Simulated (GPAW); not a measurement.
# GaBi (honeycomb monolayer): changed settings of a GW run in GPAW

Aim: change inputs of a GW run on GaBi (honeycomb monolayer) and see what moves.

Method: LDA and many-body steps on it, plane waves, in GPAW 26.7.0.

**1. The structure**

The cell holds 2 atoms: 1 Ga and 1 Bi. Cell: a = 4.394 Å, b = 4.394 Å, c = 11.400 Å, α = 90.0°, β = 90.0°, γ = 120.0°. Vacuum lies along c.

As a file:

```
Ga Bi
1.0
     4.39433    0.00000    0.00000
    -2.19716    3.80560    0.00000
     0.00000    0.00000   11.40000
Ga Bi
1 1
Direct
  0.33333 0.66667 0.46685
  0.66667 0.33333 0.53314
```

The structure was relaxed with LDA. The runs that relaxed it are not among those shown. Spin-orbit coupling is left out unless a step names it.

**2. Base**

This step: GPAW 26.7.0; G0W0 on LDA, plane waves, PAW.

Now the one-shot GW correction: screening in the RPA, then the self-energy of the levels asked for.

Contents of run.py:

```python
import json
import numpy as np
from gpaw.mpi import world
from gpaw.response.g0w0 import G0W0

gw = G0W0('full.gpw',
    filename='gw',
    kpts=[0],
    bands=(7, 11),
    ecut=24,
    nbands=50,
    truncation='2D',
    integrate_gamma='sphere',
    q0_correction=True,
    frequencies={'type': 'nonlinear', 'domega0': 0.15, 'omega2': 15.0},
    eta=0.1,
    nblocksmax=True)
gw.calculate()
res = {mode: {k: v for k, v in r.items() if k != 'sigma_eskwn'}
       for mode, r in gw.all_results.items()}

if world.rank == 0:
    with open('result.json', 'w') as f:
        json.dump(res, f, default=lambda x: x.tolist())
```

On the command line:

```sh
mpirun -n 4 gpaw python run.py
```

Numbers of over 12 decimals in the logs are rounded to 6 here.

Log:

```text
Using integrator: PointIntegrator
NonLinearFrequencyDescriptor(from 0.000 to 44.423 eV, 134 points)
Nonperiodic BCs:  [False False  True]
Using integrator: PointIntegrator
NonLinearFrequencyDescriptor(from 0.000 to 44.423 eV, 134 points)
Nonperiodic BCs:  [False False  True]
Applying analytical 2D correction to W:
    Evaluating Gamma point contribution to W on a 17x17x1 grid
  ___  _ _ _
 |   || | | |
 | | || | | |
 |__ ||_____|
 |___|

BZ k-points: Symmetries present (total): 6

  [... matrices ...]
36 k-points: 6 x 6 x 1 Monkhorst-Pack grid + [1/12,1/12,0.000000]
7 k-points in the irreducible part of the Brillouin zone
       k-points in crystal coordinates                weights
   0:     0.00000000    0.00000000    0.00000000          1/36
   1:     0.16666667    0.00000000    0.00000000          6/36
   2:     0.33333333   -0.16666667    0.00000000          6/36
   3:     0.33333333    0.00000000    0.00000000          6/36
   4:     0.33333333    0.33333333    0.00000000          2/36
   5:     0.50000000    0.33333333    0.00000000         12/36
   6:     0.50000000    0.50000000    0.00000000          3/36

Distributing spins, k-points and bands (1 x 1 x 4) over 1 process
Number of blocks: 4

Quasi particle states:
k-points (IBZ indices): [0]
Band range: (7, 11)
  [... matrices ...]
Computational parameters:
Plane wave cut-off: 24 eV
Number of bands: 50
Coulomb cutoff: 2D
Broadening: 0.1 eV

fxc modes: GW
Kernel: RPA
Using full-frequency real axis integration
Summing all q:

Calculating screened Coulomb potential
2D Coulomb truncation
NonLinearFrequencyDescriptor(from 0.000 to 44.423 eV, 134 points)
Removing empty qpoint cache files...

Calculating chi0 body with:
    Ground state adapter containing:
    Number of spins: 1
    Number of kpoints: 36
    Number of irreducible kpoints: 7
    Number of completely occupied states: 9
    Number of partially occupied states: 9
    Occupied states memory: 4.4296875 M / cpu

    Linear response parametrization:
    q_c: [1.3877787807814457e-17, 1.3877787807814457e-17, 0.0]
    Number of frequency points: 134
    Planewave cutoff: 24.0
    Number of bands: 50
    Number of planewaves: 51
    Broadening (eta): 0.1
    comm.size: 4
    kncomm.size: 1
    blockcomm.size: 4

    Memory estimate of potentially large arrays:
        chi0_wGG: 1.329552 M / cpu
Integrating chi0 body.

Symmetries of q_c:
    Direct symmetries (Uq -> q): 6
    Indirect symmetries (TUq -> q): 6
In total 12 allowed symmetries.

  [... matrices ...]
7 groups of equivalent kpoints. 80.555556% reduction.

Integral kind: spectral function
Integrating chi0 head and wings.

Symmetries of q_c:
    Direct symmetries (Uq -> q): 6
    Indirect symmetries (TUq -> q): 6
In total 12 allowed symmetries.

  [... matrices ...]
7 groups of equivalent kpoints. 80.555556% reduction.

Integral kind: spectral function wings

Calculating chi0 body with:
    Ground state adapter containing:
    Number of spins: 1
    Number of kpoints: 36
    Number of irreducible kpoints: 7
    Number of completely occupied states: 9
    Number of partially occupied states: 9
    Occupied states memory: 4.4296875 M / cpu

[... the further q-points ...]

Results:
f:      Occupation numbers
eps:     KS-eigenvalues [eV]
vxc:     KS vxc [eV]
exx:     Exact exchange [eV]
sigma:   Self-energies [eV]
dsigma:  Self-energy derivatives
Z:       Renormalization factors
qp:      QP-energies [eV]

k-point 0 (0): (0.000, 0.000, 0.000)                GW
band       f     eps     vxc     exx   sigma  dsigma       Z      qp
                                                                   GW
   7   1.000  -1.861 -14.160 -14.918   1.480  -0.473   0.679  -1.371
   8   1.000  -1.861 -14.160 -14.918   1.480  -0.473   0.679  -1.371
   9   0.000  -1.659 -13.109 -10.001  -1.708  -0.497   0.668  -0.724
  10   0.000   0.739  -6.782  -3.567  -2.724  -0.531   0.653   1.060
```

Elapsed: 22 s, on 4 MPI ranks of Arm Neoverse V1, shared host; peak memory 1.7 GiB; 89 s of CPU time.

This step gave:

```yaml
g0w0_gap_on_the_points_computed: 0.6476 eV
least_direct_g0w0_gap_on_the_computed_points: 0.6476 eV
z_at_the_valence_top: 0.6788
z_at_the_conduction_bottom: 0.6681
starting_gap_on_the_mesh: 0.2021 eV
k_of_the_valence_top: 0, 0, 0
k_of_the_conduction_bottom: 0, 0, 0
```

The gap on the mesh goes from 0.20 eV to 0.65 eV, a correction of +0.45 eV.

**3. More bands than the file holds**

run.py: that of step 2 with these lines changed.

```diff
@@ -9,4 +9,4 @@
     bands=(7, 11),
-    ecut=24,
-    nbands=50,
+    ecut=32,
+    nbands=957,
     truncation='2D',
```

On the command line:

```sh
mpirun -n 4 gpaw python run.py
```

Log:

```text

--- the script ended with ---
AssertionError: (957, 319)
```

Elapsed: 13 s, on 4 MPI ranks; peak memory 0.72 GiB.

The run stopped with an error after 13 s.

The fault put into this input: more bands than the file holds.

**4. The runs together**

Times are wall times on 4 MPI ranks of Arm Neoverse V1, shared host, good to a factor of about two.

```csv
run,mesh,bands,screening cutoff (eV),DFT gap (eV),gap on the mesh (eV),direct (eV),time
base,6×6×1,50,24,0.202,0.648,0.648,22 s
```

**5. Outcome**

| Property | Result |
| --- | --- |
| base | 0.648 eV |
| known limits | not at the basis limit; model gap, bands may invert with spin-orbit coupling; no spin-orbit coupling |

Bands and cutoff are finite, so the gap is not at the basis limit. The miss can reach some tenths of an eV and take either sign; the mesh is an error of its own. These stock PAW sets were not made for GW; the filled d or f shell of Ga lies in the frozen core, which bears on start and correction. In the G0W0 run levels were corrected at 1 k point alone, so a gap called «on the mesh» is the least over those, and an edge elsewhere would be missed. Mesh or cutoff lie under what a gap needs, so these runs test behaviour and cost; their gaps are not to be quoted. Where an edge is built on 6p states of lead, bismuth or thallium, scalar-relativistic gaps usually stand too wide, by a few tenths to over one eV. With atoms this heavy and so narrow a gap, spin-orbit coupling can invert the bands. These scalar-relativistic gaps are then model values, not to be set against experiment, and a spin-orbit change taken from DFT can't simply be added.

[Paths, hosts, dates, memory and timing lines, banners, echoed tables and standing remarks are left out of the program output.]

[Logs are printed without paths, hosts, clocks, repeated set-up lines and the standing remarks that a program may print on its own settings, such as how far it seeks lower states.]

[Runs of the session that timed out or met a known fault of the program may be left out.]

[Hosts, paths, dates, database ids (printed as entryN), source tags and the programs' standing remarks are cut or masked in the printed files.]
